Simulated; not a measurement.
# Hybrid functionals on random alloy of the polar orthorhombic (Pca2_1) HfO2-TiO2 line, x = 0.0625 (96 atoms), part 2 of 3

Aim: see how levels and forces of random alloy of the polar orthorhombic (Pca2_1) HfO2-TiO2 line, x = 0.0625 (96 atoms) change from semilocal to hybrid functionals, and at what cost.

Kohn-Sham DFT, PBE, PAW (set soft_2), plane waves.

The cell: 30 Hf, 64 O and 2 Ti. The host structure and its lattice constant were typed by rule, without a check against the phase diagram. Sampling is at Γ alone, for a cell whose shortest periodic width is 10 Å. The levels lack spin–orbit coupling.

So far. Step 2 (Plane-wave single point): The r.m.s. force component of 0.51 eV/Å and the pressure of 4.3 GPa set the scale for the differences below.

### Step 3. Functional HSE06

HSE06 mixes in a quarter of exact exchange at short range, which counters self-interaction, at a higher cost.

This step: Kohn-Sham DFT, HSE06, PAW (set soft_2), plane waves.

Input file input.yaml:

```yaml
crystal:
  lattice:
    - [10.5068, 0.0, 0.0]
    - [0.0, 10.06819, 0.0]
    - [0.0, 0.0, 10.128]
  atoms:
    [... the 96 atom lines of step 2 ...]
kpoints:
  mp_grid: { grid: [1, 1, 1] }
hamiltonian:
  xc: hse06
scf:
  occupations: { method: fixed }
output:
  forces: true
  stress: true
  populations: true
  dos:
    method: { smearing: { sigma: 0.08 } }
    de: 0.1
    projected: { site_lists: { Hf: [Hf], O: [O], Ti: [Ti] } }
  eigenvalues: true
```

Started as:

```
> dft run input.yaml --threads 4 --pin off --max-ram 8192MiB --backend cpu --events-out ev --progress --plain --runs-dir out
```

Numbers of over 12 decimals in the logs are rounded to 6 here.

The log of the run:

```text
Warning: output.stress: scf.convergence.dr2_threshold = 1e-7 eV (the SCF's general default) is looser than the 1.6e-9 eV advised for a printed stress (1e-10 eV for each atom of the cell: 96, of which 16 are counted). What an SCF threshold leaves in a stress goes as its square root, and in the free energy as the threshold itself, and one threshold admits the most on a small cell: [...]
Warning: output.stress: scf.exx.energy_threshold = 1e-6 eV is looser than the 1.6e-7 eV advised for a stress under a hybrid functional (1e-8 eV for each atom of the cell: 96, of which 16 are counted). Every SCF of the exchange loop can meet its threshold on dr2 while the loop round them stops early: [...]
exact exchange: scf.exx.singularity resolves to wigner_seitz, which cuts the screened interaction at the faces of the exchange supercell's Wigner-Seitz cell, so that each pair interacts once, at the shortest of its separations (the periodic images that this leaves out come, [...]
[...]
davidson cushion auto → on  (no smearing: the cushion is to keep the highest requested band from converging to the state above it; pin scf.eigensolver.cushion to override)
Crystal: 96 atoms, lattice volume = 1071.385 Å³
Basis set: ecut = 420 eV, 20955 PW (Γ), exchange–correlation on 144×144×144 points (8 copies of the dense FFT grid, shifted against one another)
Bands: 713, of which v1, the nominal top of the filled ones, is band 594 counted from 1 (593 counted from 0)
Symmetry: 1 space group operations
[...]
k-points: 1
[...]
SCF iter   1: F=—  HF=-513122.148913 eV  |F-HF|=—  |Δ(HF+E_count)|=         —  Δρ=5.77e-3  dr2=7.28e-1  ethr=1.77e-3  ⟨swp⟩=6.0  Hψ=2939  notcnv=0
[...]
SCF iter   6: F=—  HF=-513122.058279 eV  |F-HF|=—  |Δ(HF+E_count)|=   5.35e-6  Δρ=2.91e-4  dr2=1.25e-3  ethr=2.87e-7  ⟨swp⟩=4.0  Hψ=1683  notcnv=0
SCF iter   7: F=-513122.058111 eV  HF=-513122.058211 eV  |F-HF|=9.93e-5  |Δ(HF+E_count)|=   6.84e-5  Δρ=1.25e-4  dr2=1.60e-4  ethr=1.05e-7  ⟨swp⟩=4.0  Hψ=1595  notcnv=0
SCF 1 stopped early in 7 iterations: F = -513122.058111 eV  dr2 = 1.60e-4
[...]
Exchange kernel: α = 0.2500, screened, ω = 0.2079 Å⁻¹, Wigner–Seitz truncation, v(0) = 916.5315 eV·Å³, q-mesh 1×1×1, nearest image of the exchange supercell L = 10.07 Å, pair-density grid 54×50×50, without the augmentation charges, whose exchange is taken in its separable form (sized by the pseudopotential files, [...]
Frozen-core exchange: fock
SCF iter   1: F=—  HF=-513127.488835 eV  |F-HF|=—  |Δ(HF+E_count)|=         —  Δρ=1.58e-2  dr2=3.86e0  ethr=1.34e-7  ⟨swp⟩=8.0  Hψ=4464  notcnv=0
[...]
SCF iter   8: F=—  HF=-513125.842837 eV  |F-HF|=—  |Δ(HF+E_count)|=   1.84e-3  Δρ=1.97e-4  dr2=5.04e-4  ethr=1.34e-7  ⟨swp⟩=4.0  Hψ=1864  notcnv=0
SCF iter   9: F=-513125.842693 eV  HF=-513125.842782 eV  |F-HF|=8.91e-5  |Δ(HF+E_count)|=   5.50e-5  Δρ=9.76e-5  dr2=2.05e-4  ethr=3.41e-8  ⟨swp⟩=4.0  Hψ=1675  notcnv=0
SCF 2 stopped early in 9 iterations: F = -513125.842693 eV  dr2 = 2.05e-4
  Residual-converged pass: ⟨swp⟩=4.0  Hψ=2381  notcnv=0  max |occ|·‖R‖ = 4.0e-6 eV (tolerance 6.7e-6 eV)  dr2=2.05e-4  dr2_onsite=1.22e-5  max |Δocc| = 0.0e0
[...]
hybrid outer 1: dexx = +6.355e-1 eV, tail = 1.56e-2 eV
[...]
Frozen-core exchange: fock
SCF iter   1: F=—  HF=-513125.813293 eV  |F-HF|=—  |Δ(HF+E_count)|=         —  Δρ=1.60e-4  dr2=2.20e-4  ethr=6.55e-6  ⟨swp⟩=3.0  Hψ=1570  notcnv=0
[...]
SCF iter   9: F=—  HF=-513125.813407 eV  |F-HF|=—  |Δ(HF+E_count)|=   6.26e-8  Δρ=1.68e-6  dr2=3.91e-8  ethr=1.27e-11 (applied; sched 1.00e-12)  ⟨swp⟩=11.0  Hψ=1861  notcnv=0
SCF iter  10: F=-513125.813407 eV  HF=-513125.813407 eV  |F-HF|=1.05e-9  |Δ(HF+E_count)|=   7.86e-9  Δρ=3.24e-7  dr2=1.07e-9  ethr=9.58e-12 (applied; sched 1.00e-12)  ⟨swp⟩=3.0  Hψ=1578  notcnv=0
SCF 3 converged in 10 iterations: F = -513125.813407 eV  dr2 = 1.07e-9
[...]
hybrid outer 2: dexx = +7.466e-5 eV, tail = 1.79e-6 eV, Δε = 1.56e-2 eV (about 4.02e-4 eV left of the loop's levels), ΔF = 1.57e-2 eV/Å (tail 3.07e-3)
[...]
Frozen-core exchange: fock
SCF iter   1: F=—  HF=-513125.813399 eV  |F-HF|=—  |Δ(HF+E_count)|=         —  Δρ=4.09e-6  dr2=1.73e-7  ethr=7.53e-10  ⟨swp⟩=9.0  Hψ=1750  notcnv=0
[...]
SCF iter   3: F=-513125.813399 eV  HF=-513125.813399 eV  |F-HF|=8.38e-9  |Δ(HF+E_count)|=   4.17e-8  Δρ=1.09e-6  dr2=1.01e-8  ethr=1.20e-11 (applied; sched 2.30e-12)  ⟨swp⟩=11.0  Hψ=1798  notcnv=0
SCF 4 converged in 3 iterations: F = -513125.813399 eV  dr2 = 1.01e-8
[...]
the search or the solves at the SCF's close seem to have found levels that the self-consistency loop had missed (the run counts 1). By its estimate they hold under 1e-12 electrons; where the run keeps them, the occupations were computed again with them
hybrid SCF converged: 3 outer / 22 inner (+7 warm-up), last move |dexx| = 5.44e-8 eV, tail = 2.71e-8 eV
Stability not checked: this state was not tested for a lower state beside it, because the functional holds exact exchange (a hybrid, or Hartree-Fock), whose exchange loop this test does not read (fock_operator; see scf.lower_state_search)
Free energy (F): -513125.813399 eV
Frozen-core exchange: fock
[...]
Internal energy: -513125.813399 eV  (E = F + TS)
E sigma→0 (E₀):  -513125.813399 eV
Fermi energy:    13.500212 eV
[...]
Σ components = -513125.813399   (vs F -513125.813399, Δ=0.00e0)
--- Forces (eV/Å), atoms counted from 1 ---
  atom   1  Hf    -0.82829489     0.50758640    -0.01911164
  atom   2  Hf     0.48940639    -0.84195733     1.58945873
  atom   3  Hf    -0.37919136     0.62557811    -0.84171195
  atom   4  Hf     0.26123743    -0.29222824     1.66009634
[...]
atom  96  O      0.69434329     0.86017463     0.61818612
  max |Σ_I F_I| component: 2.34e-4 eV/Å
--- Stress (GPa, compression-positive) ---
       -1.889377       0.202811       0.098846
        0.202811      -1.892356       0.247698
        0.098846       0.247698      -1.306105
  P = ⅓ Tr σ = -1.6959 GPa (-16.959 kbar)
--- Band table (eV) ---
[...]
--- Löwdin populations: 96 sites ---
  site symbol       q [e]
     0     Hf     24.4236
     1     Hf     24.4270
     2     Hf     24.4228
[...]
95      O      6.7403
  spilling = 0.002872 (of n_electrons = 1188.000000)
```

It took 5.1 min on 4 threads of AMD EPYC 9B45 (Zen 5), shared host; peak memory 5.7 GiB; 19 min of CPU time.

The program notes that the exchange threshold is loose for the stress and the SCF threshold is loose for the stress.

Forces differ from the reference by 68 meV/Å r.m.s., 13 % of their size; the pressure by -6.0 GPa and the gap by +1.5 eV. It took 5.1 min and 29 cycles; the reference's time can't be set against it, since the two runs asked for unlike analyses.

Read from the output:

| Quantity | Value |
| --- | --- |
| free energy | -513125.8134 eV |
| free energy per atom | -5345.0606 eV/atom |
| SCF cycles | 29 |
| pressure | -1.696 GPa |
| r.m.s. force component | 0.549 eV/Å |
| longest force | 2.121 eV/Å |
| Fermi energy | 13.5 eV |
| gap (highest filled to lowest empty level) | 3.662 eV |
| spilling of the projection | 0.002872 |

Length of the force by element and coordination:

| element | coordination | atoms | mean length of the force (eV/Å) | spread | least | most |
| --- | --- | --- | --- | --- | --- | --- |
| Hf | all | 30 | 1.03 | 0.468 | 0.172 | 1.86 |
| O | all | 64 | 0.732 | 0.432 | 0.0974 | 2.12 |
| O | 3 | 32 | 0.714 | 0.434 | 0.0974 | 1.88 |
| O | 4 | 32 | 0.750 | 0.429 | 0.310 | 2.12 |
| Ti | all | 2 | 0.977 | 0.164 | 0.813 | 1.14 |

Löwdin charges by element and coordination (they lack the spilled electrons, 0.036 e an atom on average):

| element | coordination | atoms | mean charge (e) | spread | least | most |
| --- | --- | --- | --- | --- | --- | --- |
| Hf | all | 30 | 1.57 | 0.008 | 1.55 | 1.59 |
| O | all | 64 | -0.736 | 0.0085 | -0.757 | -0.719 |
| O | 3 | 32 | -0.735 | 0.0092 | -0.757 | -0.719 |
| O | 4 | 32 | -0.737 | 0.0076 | -0.751 | -0.722 |
| Ti | all | 2 | 1.64 | 0.0019 | 1.64 | 1.64 |

Density of states as counts of states in windows of 1 eV (from the Fermi level), total and the larger projections:

| from (eV) | to (eV) | total | O p | Hf d |
| --- | --- | --- | --- | --- |
| -10 | -7 | 0.0 | 0.0 | 0.0 |
| -7 | -6 | 1.4 | 0.9 | 0.3 |
| -6 | -5 | 27.5 | 19.9 | 5.5 |
| -5 | -4 | 84.3 | 61.0 | 18.3 |
| -4 | -3 | 57.0 | 44.9 | 7.5 |
| -3 | -2 | 70.2 | 59.7 | 6.7 |
| -2 | -1 | 76.2 | 67.2 | 6.0 |
| -1 | 0 | 65.4 | 61.0 | 2.5 |
| 0 | 1 | 2.0 | 1.9 | 0.0 |
| 1 | 3 | 0.0 | 0.0 | 0.0 |
| 3 | 4 | 7.1 | 0.7 | 0.3 |
| 4 | 5 | 5.1 | 0.7 | 0.3 |

The curve was stored every 0.10 eV, coarse against its broadening of 0.08 eV, so these counts are rough.

With fixed occupations the program's Fermi level is the highest filled level; weight inside the gap is the broadening of levels at its edges.

Between -26 and -10 eV lie 548 more states.

The stored curve holds about 932 of the 1188 electrons; the rest, give or take the few that broadening carries across the Fermi level, lie in deeper levels below its range.

The levels nearest the highest filled one (over half full), pooled over k-points and spins:

| level less the highest filled one (eV) | occupation |
| --- | --- |
| -0.323 | 2 |
| -0.227 | 2 |
| -0.216 | 2 |
| -0.115 | 2 |
| -0.0938 | 2 |
| 0 | 2 |
| 3.66 | 0 |
| 3.77 | 0 |
| 3.87 | 0 |
| 3.95 | 0 |
| 4.28 | 0 |
| 4.43 | 0 |

### Step 4. Functional r2SCAN (500 eV)

The meta-GGA r2SCAN uses the kinetic energy density as well as the density and its gradient. Besides, the cutoff goes from 420 to 500 eV.

This step: Kohn-Sham DFT, r2SCAN, PAW (set soft_2), plane waves.

input.yaml, as its differences from that of step 3:

```diff
@@ -10,3 +10,3 @@
 hamiltonian:
-  xc: hse06
+  xc: r2scan
 scf:
```

The log of the run:

```text
[...]
Crystal: 96 atoms, lattice volume = 1071.385 Å³
Basis set: ecut = 500 eV, 27255 PW (Γ), exchange–correlation on 320×300×300 points (64 copies of the dense FFT grid, shifted against one another)
Bands: 713, of which v1, the nominal top of the filled ones, is band 594 counted from 1 (593 counted from 0)
Symmetry: 1 space group operations
[...]
k-points: 1
[...]
SCF iter   1: F=—  HF=-513579.328913 eV  |F-HF|=—  |Δ(HF+E_count)|=         —  Δρ=1.58e-2  dr2=3.66e0  dr2_τ=6.77e0  ethr=1.77e-3  ⟨swp⟩=4.0  Hψ=1968  notcnv=0  defer=114
[...]
SCF iter  10: F=—  HF=-513580.468450 eV  |F-HF|=—  |Δ(HF+E_count)|=   1.59e-7  Δρ=7.47e-6  dr2=7.08e-7  dr2_τ=5.46e-8  ethr=2.84e-10  ⟨swp⟩=2.0  Hψ=1163  notcnv=0  defer=113
SCF iter  11: F=-513580.468450 eV  HF=-513580.468450 eV  |F-HF|=2.24e-8  |Δ(HF+E_count)|=   6.41e-8  Δρ=2.95e-6  dr2=8.62e-8  dr2_τ=1.42e-8  ethr=8.42e-12  ⟨swp⟩=11.0  Hψ=3395  notcnv=0
SCF 1 converged in 11 iterations: F = -513580.468450 eV  dr2 = 8.62e-8
[...]
SCF converged after 11 iterations
Free energy (F): -513580.468450 eV
[...]
Internal energy: -513580.468450 eV  (E = F + TS)
E sigma→0 (E₀):  -513580.468450 eV
Fermi energy:    14.203528 eV
[...]
Σ components = -513580.468450   (vs F -513580.468450, Δ=0.00e0)
--- Forces (eV/Å), atoms counted from 1 ---
  atom   1  Hf    -0.85137268     0.49230989    -0.06692023
  atom   2  Hf     0.50276712    -0.85508322     1.51771699
  atom   3  Hf    -0.40672400     0.58994985    -0.87138892
  atom   4  Hf     0.27720919    -0.26588770     1.59698065
[...]
atom  96  O      0.64541012     0.71687002     0.55355459
  max |Σ_I F_I| component: 4.52e-4 eV/Å
--- Stress (GPa, compression-positive) ---
       -1.555043       0.201319       0.102414
        0.201319      -1.728387       0.251961
        0.102415       0.251961      -1.105605
  P = ⅓ Tr σ = -1.4630 GPa (-14.630 kbar)
--- Band table (eV) ---
[...]
--- Löwdin populations: 96 sites ---
  site symbol       q [e]
     0     Hf     24.4750
     1     Hf     24.4784
     2     Hf     24.4748
[...]
95      O      6.7142
  spilling = 0.002647 (of n_electrons = 1188.000000)
```

The job ended after 28 s (4 threads; peak memory 3.8 GiB).

Forces differ from the reference by 32 meV/Å r.m.s., 6.2 % of their size; the pressure by -5.8 GPa and the gap by +0.31 eV.

### Step 5. Functional LDA

LDA has no gradient correction and tends to overbind.

This step: Kohn-Sham DFT, LDA, PAW (set soft_2), plane waves.

input.yaml, as its differences from that of step 4:

```diff
@@ -10,3 +10,3 @@
 hamiltonian:
-  xc: r2scan
+  xc: lda
 scf:
```

The log of the run:

```text
[...]
Crystal: 96 atoms, lattice volume = 1071.385 Å³
Basis set: ecut = 420 eV, 20955 PW (Γ)
Bands: 713, of which v1, the nominal top of the filled ones, is band 594 counted from 1 (593 counted from 0)
Symmetry: 1 space group operations
[...]
k-points: 1
[...]
SCF iter   1: F=—  HF=-504920.437714 eV  |F-HF|=—  |Δ(HF+E_count)|=         —  Δρ=2.00e-2  dr2=4.18e0  ethr=1.77e-3  ⟨swp⟩=4.0  Hψ=1938  notcnv=0  defer=113
[...]
SCF iter  10: F=—  HF=-504919.374771 eV  |F-HF|=—  |Δ(HF+E_count)|=   1.18e-6  Δρ=7.10e-6  dr2=5.98e-7  ethr=6.74e-10  ⟨swp⟩=2.0  Hψ=1164  notcnv=0  defer=113
SCF iter  11: F=-504919.374771 eV  HF=-504919.374771 eV  |F-HF|=9.84e-9  |Δ(HF+E_count)|=   3.55e-8  Δρ=2.67e-6  dr2=6.69e-8  ethr=8.42e-12  ⟨swp⟩=11.0  Hψ=3359  notcnv=0
SCF 1 converged in 11 iterations: F = -504919.374771 eV  dr2 = 6.69e-8
[...]
SCF converged after 11 iterations
Free energy (F): -504919.374771 eV
[...]
Internal energy: -504919.374771 eV  (E = F + TS)
E sigma→0 (E₀):  -504919.374771 eV
Fermi energy:    14.178283 eV
[...]
Σ components = -504919.374771   (vs F -504919.374771, Δ=0.00e0)
--- Forces (eV/Å), atoms counted from 1 ---
  atom   1  Hf    -0.71726090     0.46278668    -0.09965355
  atom   2  Hf     0.39639302    -0.80598051     1.37573489
  atom   3  Hf    -0.30076767     0.54327397    -0.82477976
  atom   4  Hf     0.19306315    -0.23314844     1.44900892
[...]
atom  96  O      0.61282999     0.71586049     0.54167699
  max |Σ_I F_I| component: 2.57e-4 eV/Å
--- Stress (GPa, compression-positive) ---
       -9.826417       0.185951       0.093024
        0.185951     -10.153455       0.223885
        0.093024       0.223885      -9.424539
  P = ⅓ Tr σ = -9.8015 GPa (-98.015 kbar)
--- Band table (eV) ---
[...]
--- Löwdin populations: 96 sites ---
  site symbol       q [e]
     0     Hf     24.6281
     1     Hf     24.6309
     2     Hf     24.6274
[...]
95      O      6.6402
  spilling = 0.002608 (of n_electrons = 1188.000000)
```

It took 14 s on 4 threads; peak memory 2.1 GiB.

Forces differ from the reference by 61 meV/Å r.m.s., 12 % of their size; the pressure by -14 GPa and the gap by -0.061 eV.

### Step 6. Functional PBEsol

PBEsol restores the gradient expansion of exchange for slowly varying densities and usually gives shorter bonds in solids than PBE.

This step: Kohn-Sham DFT, PBEsol, PAW (set soft_2), plane waves.

input.yaml, as its differences from that of step 5:

```diff
@@ -10,3 +10,3 @@
 hamiltonian:
-  xc: lda
+  xc: pbesol
 scf:
```

The log of the run:

```text
[...]
Crystal: 96 atoms, lattice volume = 1071.385 Å³
Basis set: ecut = 420 eV, 20955 PW (Γ), exchange–correlation on 144×144×144 points (8 copies of the dense FFT grid, shifted against one another)
Bands: 713, of which v1, the nominal top of the filled ones, is band 594 counted from 1 (593 counted from 0)
Symmetry: 1 space group operations
[...]
k-points: 1
[...]
SCF iter   1: F=—  HF=-508953.854602 eV  |F-HF|=—  |Δ(HF+E_count)|=         —  Δρ=1.80e-2  dr2=3.19e0  ethr=1.77e-3  ⟨swp⟩=4.0  Hψ=1938  notcnv=0  defer=113
[...]
SCF iter  10: F=—  HF=-508953.052743 eV  |F-HF|=—  |Δ(HF+E_count)|=   5.86e-7  Δρ=4.97e-6  dr2=2.67e-7  ethr=3.69e-10  ⟨swp⟩=2.0  Hψ=1164  notcnv=0  defer=113
SCF iter  11: F=-508953.052743 eV  HF=-508953.052743 eV  |F-HF|=3.87e-8  |Δ(HF+E_count)|=   7.05e-8  Δρ=2.74e-6  dr2=8.46e-8  ethr=8.42e-12  ⟨swp⟩=12.0  Hψ=3350  notcnv=0
SCF 1 converged in 11 iterations: F = -508953.052743 eV  dr2 = 8.46e-8
[...]
SCF converged after 11 iterations
Free energy (F): -508953.052743 eV
[...]
Internal energy: -508953.052743 eV  (E = F + TS)
E sigma→0 (E₀):  -508953.052743 eV
Fermi energy:    14.426693 eV
[...]
Σ components = -508953.052743   (vs F -508953.052743, Δ=0.00e0)
--- Forces (eV/Å), atoms counted from 1 ---
  atom   1  Hf    -0.77173446     0.47345672    -0.09754189
  atom   2  Hf     0.42325248    -0.85128338     1.39970938
  atom   3  Hf    -0.34995876     0.52316975    -0.85534787
  atom   4  Hf     0.22837892    -0.22085955     1.46712615
[...]
atom  96  O      0.60723332     0.69118397     0.57334695
  max |Σ_I F_I| component: 3.79e-4 eV/Å
--- Stress (GPa, compression-positive) ---
       -3.479395       0.192172       0.098088
        0.192172      -3.634928       0.241501
        0.098088       0.241501      -3.109018
  P = ⅓ Tr σ = -3.4078 GPa (-34.078 kbar)
--- Band table (eV) ---
[...]
--- Löwdin populations: 96 sites ---
  site symbol       q [e]
     0     Hf     24.6036
     1     Hf     24.6066
     2     Hf     24.6031
[...]
95      O      6.6520
  spilling = 0.002629 (of n_electrons = 1188.000000)
```

The job ended after 13 s (4 threads; peak memory 2.2 GiB).

Forces differ from the reference by 33 meV/Å r.m.s., 6.4 % of their size; the pressure by -7.7 GPa and the gap by -0.013 eV.

### Step 7. The ladder side by side

Differences are against the plane-wave reference (Kohn-Sham DFT, PBE, PAW (set soft_2), plane waves), whose r.m.s. force component is 0.515 eV/Å. Times are for 4 threads of AMD EPYC 9B45 (Zen 5), shared host. The reference's time includes grids, which some other runs skip.

| run | Δ force, r.m.s. (meV/Å) | share of r.m.s. force (%) | Δ pressure (GPa) | Δ gap (eV) | cycles | time | host memory (GiB) |
| --- | --- | --- | --- | --- | --- | --- | --- |
| reference | - | - | - | - | 11 | 30 s | 2.2 |
| functional HSE06 | 67.7 | 13.2 | -5.99 | 1.52 | 29 | 5.1 min | 5.7 |
| functional r2SCAN (500 eV) | 32.0 | 6.21 | -5.76 | 0.309 | 11 | 28 s | 3.8 |
| functional LDA | 61.5 | 11.9 | -14.1 | -0.0609 | 11 | 14 s | 2.1 |
| functional PBEsol | 33.1 | 6.42 | -7.70 | -0.0133 | 11 | 13 s | 2.2 |

(Continued in part 3 of 3.)

[Logs are printed without paths, hosts, clocks, repeated set-up lines and the standing remarks that a program may print on its own settings, such as how far it seeks lower states.]

[Hosts, paths, dates, database ids (printed as entryN), source tags and the programs' standing remarks are cut or masked in the printed files.]
